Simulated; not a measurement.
**The false plateau in GW convergence: VBiO4 (I4_1/a)**

Aim: vary empty bands and screening cutoff apart and together in G0W0 on VBiO4 (I4_1/a).

Method: G0W0 on PBE, plane waves, PAW; PAW set soft_1.

## (1) Set-up

The structure is tetragonal, space group I4_1/a (No. 88). The conventional cell has a = 5.122 Å, b = 5.122 Å, c = 11.592 Å, α = 90.00°, β = 90.00°, γ = 90.00°. Nearest to V lie 4 O at 1.73 Å. Nearest to Bi lie 8 O at 2.42 to 2.47 Å. Nearest to O lie 1 V at 1.73 Å and 2 Bi at 2.42 to 2.47 Å. Farther neighbours and most contacts between anions are not listed.

The cell and positions are those that the Materials Project relaxed with its own functionals (PBE, PBE+U or r2SCAN), kept fixed. Spin-orbit coupling is left out unless a step names it.

## (2) 122 empty bands, screening to 50 eV

G0W0 replaces the xc potential by the self-energy, built once from these orbitals. Only a window of levels is corrected, while the sums run over the empty bands that the input names. This step takes PAW set soft_1 files.

Contents of input.yaml:

```yaml
crystal:
  lattice:
    - [-2.56105292, 2.56105292, 5.7960647]
    - [2.56105292, -2.56105292, 5.7960647]
    - [2.56105292, 2.56105292, -5.7960647]
  atoms:
    - { symbol: V, position: [0.5, 0.5, 0.0] }
    - { symbol: V, position: [0.25, 0.75, 0.5] }
    - { symbol: Bi, position: [0.0, 0.0, 0.0] }
    - { symbol: Bi, position: [0.75, 0.25, 0.5] }
    - { symbol: O, position: [0.17085109, 0.56190276, 0.89100626] }
    - { symbol: O, position: [0.31190276, 0.9208965, 0.89105167] }
    - { symbol: O, position: [0.02984483, 0.42085109, 0.10894833] }
    - { symbol: O, position: [0.6708965, 0.27984483, 0.10899374] }
    - { symbol: O, position: [0.0791035, 0.97015517, 0.39100626] }
    - { symbol: O, position: [0.72015517, 0.82914891, 0.39105167] }
    - { symbol: O, position: [0.57914891, 0.68809724, 0.60899374] }
    - { symbol: O, position: [0.43809724, 0.3291035, 0.60894833] }
kpoints:
  mp_grid: { grid: [4, 4, 4] }
hamiltonian:
  xc: pbe
  pseudopotentials: { kind: paw, paw: { folder: soft_1 } }
scf:
  occupations: { method: fixed }
gw:
  n_empty_bands: 122
  ecut_chi: 50
  qp_bands: [v4, c4]
  qp_kpoints: band_edges
  screening: { model: contour_deformation }
```

Command:

```bash
$ dft run input.yaml --threads 3 --pin off --max-ram 92160MiB --backend cuda --events-out ev --progress --plain --runs-dir out --devices 1 --max-vram 13GiB
```

Numbers of over 12 decimals in the logs are rounded to 6 here.

The program printed:

```text
GPUs: using 1 of 1 available (devices: 1).
Engine: dft, x86_64-unknown-linux-gnu
Pseudopotentials: kind: paw
Pseudopotential: V, paw, valence charge 13, recommended cutoff 420 eV (normal), soft_1/V.paw
Pseudopotential: Bi, paw, valence charge 15, recommended cutoff 420 eV (normal), soft_1/Bi.paw
Pseudopotential: O, paw, valence charge 6, recommended cutoff 420 eV (normal), soft_1/O.paw
Functional definition: PBE
  parameter kappa = 0.804
  parameter beta = 0.066725
  exchange = pbe_x(kappa = kappa, mu = beta*pi^2/3)
  correlation = pbe_c(beta = beta)
device memory: the entry about to start is reckoned to put 4.2 GiB on a device that reports 59.5 GiB free (of which the cap on the GPU budget leaves the run 13.0 GiB)
GPU FFT provider: cuFFT
GPU libraries: cuBLAS 13.8.2, cuFFT 12.4.0, cuSOLVER 12.3.4
Crystal: 12 atoms, lattice volume = 152.065 Å³
Basis set: ecut = 420 eV, 2995 PW (Γ)
Bands: 64, of which v1, the nominal top of the filled ones, is band 52 counted from 1 (51 counted from 0)
Symmetry: 8 space group operations
Space group: I41/a (ITA 88), of the structure as read, at distance tolerance 5.3e-5 Å
k-points: 14 of 64
Non-local potential: V, projectors of the file, l = 0: 3, l = 1: 2, l = 2: 3, l = 3: 1
Non-local potential: Bi, projectors of the file, l = 0: 2, l = 1: 2, l = 2: 2, l = 3: 1
Non-local potential: O, projectors of the file, l = 0: 2, l = 1: 2, l = 2: 1
PAW form: soft (Blöchl's): semilocal exchange-correlation on the pseudo side does not see the compensation charge
PAW one-centre angular grid: V, 590 points (default); XC on 64 Gauss nodes
PAW one-centre angular grid: Bi, 590 points (default); XC on 64 Gauss nodes
PAW one-centre angular grid: O, 110 points (default); XC on 64 Gauss nodes
Initial density: superposition of atomic densities (chi_scale 0.1, normalization cell, long waves kept (reshape's long-wave potential 0.01 eV rms))
Initial wavefunctions: pseudopotential atomic-orbital guess
GPU buffer pool allocated for 110592 grid points (all kernels)
GPU transforms: local potential and band sums: pruned to the plane-wave sphere, on 45×45×45
Functional: x = pbe(κ = 0.804, μ = 0.219515), c = pbe(β = 0.066725)
SCF iter   1: F=—  HF=-35169.242722 eV  |F-HF|=—  |Δ(HF+E_count)|=         —  Δρ=7.90e-2  dr2=1.66e1  ethr=3.10e-3  ⟨swp⟩=4.0  Hψ=2631  notcnv=0  defer=110
preconditioner: auto → Resta (q_TF=auto, 2.561 Å⁻¹)  ε∞=5.5  [insulator: Δε(μ)=1.398 eV  Ē_g=13.342 eV  n_scr=36 (ndim 8)  ℏωp=28.2 eV  f_vac=0.000  ε∞_Penn≈5.5]
SCF iter   2: F=—  HF=-35167.738403 eV  |F-HF|=—  |Δ(HF+E_count)|=    1.50e0  Δρ=7.33e-2  dr2=8.02e0  ethr=3.10e-3  ⟨swp⟩=3.0  Hψ=2186  notcnv=0  defer=122
SCF iter   3: F=—  HF=-35166.701474 eV  |F-HF|=—  |Δ(HF+E_count)|=    1.04e0  Δρ=3.51e-2  dr2=2.36e0  ethr=3.10e-3  ⟨swp⟩=2.8  Hψ=1697  notcnv=0  defer=125
SCF iter   4: F=—  HF=-35166.499087 eV  |F-HF|=—  |Δ(HF+E_count)|=   2.02e-1  Δρ=1.47e-2  dr2=4.10e-1  ethr=2.27e-3  ⟨swp⟩=2.0  Hψ=1052  notcnv=0  defer=136
SCF iter   5: F=—  HF=-35166.488908 eV  |F-HF|=—  |Δ(HF+E_count)|=   1.02e-2  Δρ=4.23e-3  dr2=2.98e-2  ethr=3.94e-4  ⟨swp⟩=2.0  Hψ=1136  notcnv=0  defer=138
SCF iter   6: F=—  HF=-35166.497843 eV  |F-HF|=—  |Δ(HF+E_count)|=   8.93e-3  Δρ=7.49e-4  dr2=1.18e-3  ethr=2.87e-5  ⟨swp⟩=2.0  Hψ=1161  notcnv=0  defer=140
SCF iter   7: F=—  HF=-35166.499102 eV  |F-HF|=—  |Δ(HF+E_count)|=   1.26e-3  Δρ=2.31e-4  dr2=1.13e-4  ethr=1.14e-6  ⟨swp⟩=2.0  Hψ=1267  notcnv=0  defer=139
SCF iter   8: F=—  HF=-35166.499149 eV  |F-HF|=—  |Δ(HF+E_count)|=   4.67e-5  Δρ=7.53e-5  dr2=1.08e-5  ethr=1.08e-7  ⟨swp⟩=2.0  Hψ=1155  notcnv=0  defer=100
SCF iter   9: F=—  HF=-35166.499152 eV  |F-HF|=—  |Δ(HF+E_count)|=   3.15e-6  Δρ=1.63e-5  dr2=4.92e-7  ethr=1.03e-8  ⟨swp⟩=2.1  Hψ=1126  notcnv=0  defer=95
SCF iter  10: F=-35166.499152 eV  HF=-35166.499152 eV  |F-HF|=1.86e-8  |Δ(HF+E_count)|=   2.33e-7  Δρ=4.03e-6  dr2=2.95e-8  ethr=9.62e-11  ⟨swp⟩=9.2  Hψ=3044  notcnv=0
[...]
k-point 13: bands = [... 48 lower, 7.8879, 7.8879, 8.1049, 8.1049, 11.7739, 11.7739, 11.8534, 11.8534, ... 8 higher]
--- G₀W₀: contour deformation, 6 samples at zero and on the imaginary axis and 1 off it, 64 q-points, 122 empty bands' worth ---
  eigenvalues of the whole cell's RPA ε∞ on this k-mesh (on a slab, of 1 + 4πα/V) = 6.1868, 7.3970, 7.3970; static W/v taken at q = 0 is 0.141645
  bands read: the sum over 174 bands ends inside a degenerate multiplet in 1 slot, whose members it reads at an even weight; the widest, k=9: bands 174 to 175 (counted from 1) at 1/2 each
  gw.qp_kpoints: band_edges: 14 of 14 stored k-points solved, in 1 pass; an edge of the gap read off the rows below is read off those points alone
  `?` marks the rows in doubt; gw_qp.tsv's column doubts and the gw_qp event give each row's grounds
    ik  band        ε_KS         Σx   Σc(E_QP)       V_xc       Z   E_QP_lin       E_QP  E_QP is
     0    49      7.8973   -23.7982     3.6353   -20.3640  0.7312     8.0976     8.0984  root
     0    50      8.1675   -25.6311     5.0717   -20.5799  0.7179     8.1880     8.1880  root
     0    51      8.1675   -25.6311     5.0717   -20.5799  0.7179     8.1880     8.1880  root
     0    52      8.3826   -25.8368     4.6162   -21.3616  0.7299     8.5232     8.5235  root
     0    53     11.2350   -15.9519    -5.3707   -23.0568  0.7283    13.0535    12.9691  root
     0    54     11.6956   -16.6054    -5.3836   -23.7569  0.7230    13.5617    13.4634  root
     0    55     11.9455   -17.2094    -5.9083   -24.8968  0.6945    13.8726    13.7245  root ?
     0    56     12.2137   -17.4396    -5.7613   -24.9346  0.6936    14.0834    13.9474  root ?
     1    49      7.7335   -25.2343     5.0865   -20.1320  0.7120     7.7177     7.7177  root
     1    50      7.8526   -25.5543     5.1655   -20.3896  0.7133     7.8534     7.8534  root
     1    51      8.2473   -25.8204     5.0280   -20.8574  0.7196     8.3121     8.3123  root
     1    52      8.7475   -24.1864     3.4208   -21.0594  0.7446     9.0400     9.0412  root
     1    53     11.4027   -15.8116    -5.3299   -22.8357  0.7300    13.1809    13.0969  root
     1    54     11.4819   -16.6560    -5.2986   -23.6584  0.7179    13.2828    13.1858  root
     1    55     11.5959   -16.0297    -5.3771   -23.0953  0.7199    13.3771    13.2844  root
     1    56     11.9156   -16.9741    -5.6192   -24.3645  0.7071    13.8096    13.6868  root ?
     2    49      7.9235   -25.4550     5.0873   -20.3864  0.7142     7.9422     7.9422  root
[...]
2    53     11.6199   -16.7281    -5.6097   -24.0805  0.7076    13.4804    13.3626  root ?
     2    54     11.6199   -16.7281    -5.6097   -24.0805  0.7076    13.4804    13.3626  root ?
[...]
3    55     11.7479   -16.7709    -5.6004   -24.1117  0.7068    13.6065    13.4883  root ?
     3    56     11.8887   -16.8824    -5.4348   -24.0477  0.7117    13.7303    13.6192  root ?
[...]
4    54     11.6644   -16.2383    -5.5891   -23.5540  0.7145    13.4962    13.3910  root ?
[...]
4    56     11.8595   -16.8502    -5.6748   -24.2983  0.7067    13.7538    13.6327  root ?
[...]
5    55     11.8467   -16.8088    -5.5886   -24.1723  0.7105    13.7357    13.6217  root ?
     5    56     12.0118   -16.5241    -5.4063   -23.6520  0.7195    13.8349    13.7335  root ?
[...]
6    55     11.8498   -16.6161    -5.3911   -23.7442  0.7165    13.6896    13.5868  root ?
     6    56     11.8583   -16.9912    -5.6480   -24.4313  0.7085    13.7695    13.6504  root ?
[...]
7    55     11.7816   -16.6888    -5.7078   -24.1458  0.7067    13.6504    13.5307  root ?
[...]
12    55     11.9007   -16.9267    -5.8072   -24.5381  0.7053    13.8313    13.7049  root ?
    12    56     11.9285   -16.1329    -5.3768   -23.1987  0.7234    13.7094    13.6176  root
    13    49      7.8879   -25.1066     4.3769   -20.8845  0.7243     8.0422     8.0427  root
    13    50      7.8879   -25.1066     4.3769   -20.8845  0.7243     8.0422     8.0427  root
    13    51      8.1049   -25.6322     5.0355   -20.6261  0.7162     8.1343     8.1343  root
    13    52      8.1049   -25.6322     5.0355   -20.6261  0.7162     8.1343     8.1343  root
    13    53     11.7739   -17.0069    -5.7574   -24.5359  0.7035    13.6758    13.5455  root ?
    13    54     11.7739   -17.0069    -5.7574   -24.5359  0.7035    13.6758    13.5455  root ?
    13    55     11.8534   -16.8140    -5.6684   -24.2603  0.7100    13.7468    13.6313  root ?
    13    56     11.8534   -16.8140    -5.6684   -24.2603  0.7100    13.7468    13.6313  root ?
[key lines of the parts left out:]
SCF converged after 10 iterations
Free energy (F): -35166.499152 eV
Fermi energy:    8.798492 eV
```

It took 28 s on 1 × NVIDIA H100 80GB HBM3 (shared by 6 runs) with 3 threads of AMD EPYC 7R13 (Zen 3), shared host; peak memory 1.3 GiB.

Reading the cycles: dr2 is the Hartree energy of the density residual (eV), the measure of convergence; HF is the Harris–Foulkes estimate of the energy, which meets the free energy F at convergence.

This step gave:

- bands summed: 174
- RPA ε∞ on this mesh (eigenvalues): 6.187, 7.397, 7.397
- plane waves in the screening matrix: 107
- q-points in the mesh: 64
- G0W0 gap on the mesh: 3.653 eV
- k of the valence top: 0.25, -0.25, 0.25
- k of the conduction bottom: 0, -0.5, 0
- starting gap on the mesh: 2.217 eV
- Z at the valence top: 0.7461
- Z at the conduction bottom: 0.7265
- least direct G0W0 gap on the computed points: 3.654 eV

The gap on the mesh goes from 2.22 eV to 3.65 eV, a correction of +1.44 eV. Between the two edge states, bare exchange in place of the xc potential would open the gap by 10.42 eV, and correlation takes back 9.00 eV.

## (3) 634 empty bands, screening to 50 eV

Changes to input.yaml since step 2:

```diff
@@ -26,3 +26,3 @@
 gw:
-  n_empty_bands: 122
+  n_empty_bands: 634
   ecut_chi: 50
```

The program printed:

```text
GPUs: using 1 of 1 available (devices: 1).
[...]
GPU FFT provider: cuFFT
GPU libraries: cuBLAS 13.8.2, cuFFT 12.4.0, cuSOLVER 12.3.4
Crystal: 12 atoms, lattice volume = 152.065 Å³
Basis set: ecut = 420 eV, 2995 PW (Γ)
Bands: 64, of which v1, the nominal top of the filled ones, is band 52 counted from 1 (51 counted from 0)
Symmetry: 8 space group operations
[...]
k-points: 14 of 64
[...]
1    49      7.7335   -25.2343     4.8781   -20.1320  0.7130     7.5082     7.5094  root
[...]
13    53     11.7739   -17.0069    -6.0025   -24.5359  0.7052    13.3842    13.3004  root
    13    54     11.7739   -17.0069    -6.0025   -24.5359  0.7052    13.3842    13.3004  root
    13    55     11.8534   -16.8140    -5.9209   -24.2603  0.7117    13.4535    13.3788  root
    13    56     11.8534   -16.8140    -5.9209   -24.2603  0.7117    13.4535    13.3788  root
[key lines of the parts left out:]
SCF converged after 10 iterations
Free energy (F): -35166.499152 eV
Fermi energy:    8.798492 eV
```

It took 37 s on 1 × NVIDIA H100 80GB HBM3 (shared by 6 runs) with 3 threads; peak memory 2 GiB.

Numbers from this step:

| Quantity | Value |
| --- | --- |
| bands summed | 686 |
| RPA ε∞ on this mesh (eigenvalues) | 6.200, 7.414, 7.414 |
| plane waves in the screening matrix | 107 |
| G0W0 gap on the mesh | 3.648 eV |
| k of the valence top | 0.25, -0.25, 0.25 |
| k of the conduction bottom | 0, -0.5, 0 |
| starting gap on the mesh | 2.217 eV |
| least direct G0W0 gap on the computed points | 3.649 eV |

Against the run with 4×4×4 mesh, 122 empty bands, screening to 50 eV, PAW set soft_1 files, the gap moves by −0.005 eV.

## (4) 345 empty bands, screening to 100 eV

Another rung: the empty bands reach about as high as the screening cutoff, so the two stay in balance.

Changes to input.yaml since step 3:

```diff
@@ -26,4 +26,4 @@
 gw:
-  n_empty_bands: 634
-  ecut_chi: 50
+  n_empty_bands: 345
+  ecut_chi: 100
   qp_bands: [v4, c4]
```

The program printed:

```text
GPUs: using 1 of 1 available (devices: 1).
[...]
GPU FFT provider: cuFFT
GPU libraries: cuBLAS 13.8.2, cuFFT 12.4.0, cuSOLVER 12.3.4
Crystal: 12 atoms, lattice volume = 152.065 Å³
Basis set: ecut = 420 eV, 2995 PW (Γ)
Bands: 64, of which v1, the nominal top of the filled ones, is band 52 counted from 1 (51 counted from 0)
Symmetry: 8 space group operations
[...]
k-points: 14 of 64
[...]
0    56     12.2137   -17.4396    -6.2052   -24.9346  0.6838    13.5804    13.5036  root
[...]
13    53     11.7739   -17.0069    -6.1877   -24.5359  0.6945    13.1772    13.1152  root
    13    54     11.7739   -17.0069    -6.1877   -24.5359  0.6945    13.1772    13.1152  root
    13    55     11.8534   -16.8140    -6.0908   -24.2603  0.7026    13.2645    13.2090  root
    13    56     11.8534   -16.8140    -6.0908   -24.2603  0.7026    13.2645    13.2090  root
[key lines of the parts left out:]
SCF converged after 10 iterations
Free energy (F): -35166.499152 eV
Fermi energy:    8.798492 eV
```

It took 72 s on 1 × NVIDIA H100 80GB HBM3 (shared by 6 runs) with 3 threads; peak memory 1.7 GiB; 2.2 min of CPU time.

The G0W0 gap on the mesh is 3.494 eV.

## (5) 1794 empty bands, screening to 100 eV

Changes to input.yaml since step 4:

```diff
@@ -26,3 +26,3 @@
 gw:
-  n_empty_bands: 345
+  n_empty_bands: 1794
   ecut_chi: 100
```

The program printed:

```text
GPUs: using 1 of 1 available (devices: 1).
[...]
GPU FFT provider: cuFFT
GPU libraries: cuBLAS 13.8.2, cuFFT 12.4.0, cuSOLVER 12.3.4
Crystal: 12 atoms, lattice volume = 152.065 Å³
Basis set: ecut = 420 eV, 2995 PW (Γ)
Bands: 64, of which v1, the nominal top of the filled ones, is band 52 counted from 1 (51 counted from 0)
Symmetry: 8 space group operations
[...]
k-points: 14 of 64
[...]
0    56     12.2137   -17.4396    -6.3933   -24.9346  0.6840    13.3670    13.3154  root
[...]
13    53     11.7739   -17.0069    -6.3765   -24.5359  0.6947    12.9678    12.9263  root
    13    54     11.7739   -17.0069    -6.3765   -24.5359  0.6947    12.9678    12.9263  root
    13    55     11.8534   -16.8140    -6.2836   -24.2603  0.7026    13.0537    13.0161  root
    13    56     11.8534   -16.8140    -6.2836   -24.2603  0.7026    13.0537    13.0161  root
[key lines of the parts left out:]
SCF converged after 10 iterations
Free energy (F): -35166.499152 eV
Fermi energy:    8.798492 eV
```

It took 5.2 min on 1 × NVIDIA H100 80GB HBM3 (shared by 6 runs) with 3 threads; peak memory 5 GiB.

The G0W0 gap on the mesh is 3.490 eV.

## (6) 122 empty bands, screening to 150 eV

Changes to input.yaml since step 5:

```diff
@@ -26,4 +26,4 @@
 gw:
-  n_empty_bands: 1794
-  ecut_chi: 100
+  n_empty_bands: 122
+  ecut_chi: 150
   qp_bands: [v4, c4]
```

The program printed:

```text
GPUs: using 1 of 1 available (devices: 1).
[...]
GPU FFT provider: cuFFT
GPU libraries: cuBLAS 13.8.2, cuFFT 12.4.0, cuSOLVER 12.3.4
Crystal: 12 atoms, lattice volume = 152.065 Å³
Basis set: ecut = 420 eV, 2995 PW (Γ)
Bands: 64, of which v1, the nominal top of the filled ones, is band 52 counted from 1 (51 counted from 0)
Symmetry: 8 space group operations
[...]
k-points: 14 of 64
[...]
13    52      8.1049   -25.6322     5.1732   -20.6261  0.7034     8.2714     8.2720  root
    13    53     11.7739   -17.0069    -5.8745   -24.5359  0.6886    13.5422    13.4283  root ?
    13    54     11.7739   -17.0069    -5.8745   -24.5359  0.6886    13.5422    13.4283  root ?
    13    55     11.8534   -16.8140    -5.7677   -24.2603  0.6974    13.6323    13.5321  root ?
    13    56     11.8534   -16.8140    -5.7677   -24.2603  0.6974    13.6323    13.5321  root ?
[key lines of the parts left out:]
SCF converged after 10 iterations
Free energy (F): -35166.499152 eV
Fermi energy:    8.798492 eV
```

Elapsed: 14 s, on 1 × NVIDIA H100 80GB HBM3 (shared by 6 runs) with 3 threads; peak memory 1.9 GiB; 26 s of CPU time.

The G0W0 gap on the mesh is 3.482 eV.

(Continued in part 2 of 2.)

[Paths, hosts, dates, memory and timing lines, banners, echoed tables and standing remarks are left out of the program output.]

[Logs are printed without paths, hosts, clocks, repeated set-up lines and the standing remarks that a program may print on its own settings, such as how far it seeks lower states.]

[Runs of the session that timed out or met a known fault of the program may be left out.]

[Cells called generated may have been cut or substituted from an entry of the Crystallography Open Database or the Materials Project.]

[Hosts, paths, dates, database ids (printed as entryN), source tags and the programs' standing remarks are cut or masked in the printed files.]
